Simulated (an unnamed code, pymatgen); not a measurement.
## Powder pattern of NaMn6Sn

```cif
data_sample
_cell_length_a 4.18287
_cell_length_b 5.45088
_cell_length_c 9.58553
_cell_angle_alpha 90.0000
_cell_angle_beta 90.0000
_cell_angle_gamma 90.0000
_space_group_name_H-M_alt 'Amm2'
_space_group_IT_number 38
loop_
_space_group_symop_operation_xyz
  'x,y,z'
  '-x,-y,z'
  '-x,y,z'
  'x,-y,z'
  'x,y+1/2,z+1/2'
  '-x,-y+1/2,z+1/2'
  '-x,y+1/2,z+1/2'
  'x,-y+1/2,z+1/2'
loop_
_atom_site_label
_atom_site_type_symbol
_atom_site_fract_x
_atom_site_fract_y
_atom_site_fract_z
_atom_site_occupancy
  Sn1 Sn 0.500000 0.000000 0.20166 1
  Mn1 Mn 0.000000 0.500000 0.31611 1
  Mn2 Mn 0.000000 0.000000 0.37992 1
  Mn3 Mn 0.000000 0.21218 0.04634 1
  Mn4 Mn 0.500000 0.70566 0.42879 1
  Na1 Na 0.500000 0.500000 0.14785 1
```

The structure is made up (other elements in a known structure type) and was relaxed with DFT (PBEsol) in that symmetry; it need not be stable.

Predict the lines for Cu Kα (mean) X-rays, λ = 1.54184 Å, 10° to 50° (lines of intensity 0.1 or more), with no thermal factor.

```tsv
2θ (°)	d (Å)	I	hkl
18.513	4.7928	4.9	002
18.727	4.7383	39.5	011
21.241	4.1829	1.4	100
28.319	3.1514	17.0	102
28.463	3.1358	29.6	111
32.481	2.7565	5.8	013
32.862	2.7254	2.0	020
37.532	2.3964	2.8	004
37.979	2.3692	59.6	022
39.138	2.3017	56.6	113
39.462	2.2835	0.9	120
43.260	2.0914	58.4	200
43.524	2.0793	74.5	104
43.921	2.0615	100.0	122
47.428	1.9169	0.5	202
47.521	1.9133	6.9	211
```

The strongest lines are 122 at 43.92°, 104 at 43.52° and 022 at 37.98°. Calculated with pymatgen: kinematic powder X-ray diffraction, neutral independent atoms without anomalous dispersion, Lorentz-polarisation factor of an unpolarised beam without monochromator. The library's third form-factor coefficient of Sn was corrected from 2.118 to 2.78.

Intensity goes as |F|² × multiplicity × Lorentz-polarisation factor, with F = Σ f exp(−B s²) × Σ exp 2πi(hx + ky + lz) over the elements, s = sin θ/λ (f in electrons):

| hkl | s (Å⁻¹) | Sn: f·T × phase sum | Mn: f·T × phase sum | Na: f·T × phase sum | abs F | m | LP | I |
| --- | --- | --- | --- | --- | --- | --- | --- | --- |
| 122 | 0.243 | 37.86 × (1.64-1.14i) | 17.58 × (-2.07-8.08i) | 7.70 × (0.57-1.92i) | 202.3 | 8 | 11.7 | 100.0 |
| 020 | 0.183 | 41.31 × (2.00) | 19.60 × (-2.95) | 8.56 × (2.00) | 41.9 | 2 | 22.2 | 2.0 |
| 002 | 0.104 | 46.10 × (-1.64+1.14i) | 22.45 × (4.62-4.39i) | 9.69 × (-0.57+1.92i) | 35.4 | 2 | 74.4 | 4.9 |

For 122, |F| is 67 % of what all atoms in phase would give; for 002 it is 9 %.

Wall times of the underlying runs (NaMn6Sn), all on 4 threads of Arm Neoverse V1, shared host:

| program | run | level | atoms | k-mesh | cutoff | wall time |
| --- | --- | --- | --- | --- | --- | --- |
| pymatgen | X-ray powder pattern | – | – | – | – | 1.8 s |
| unnamed code | cell relaxation | PBEsol, spin-polarised | 8 | 6×6×6 | 420 eV | 22 min |

[Logs are printed without paths, hosts, clocks, repeated set-up lines and the standing remarks that a program may print on its own settings, such as how far it seeks lower states.]

[A formula made up here can match a known compound.]
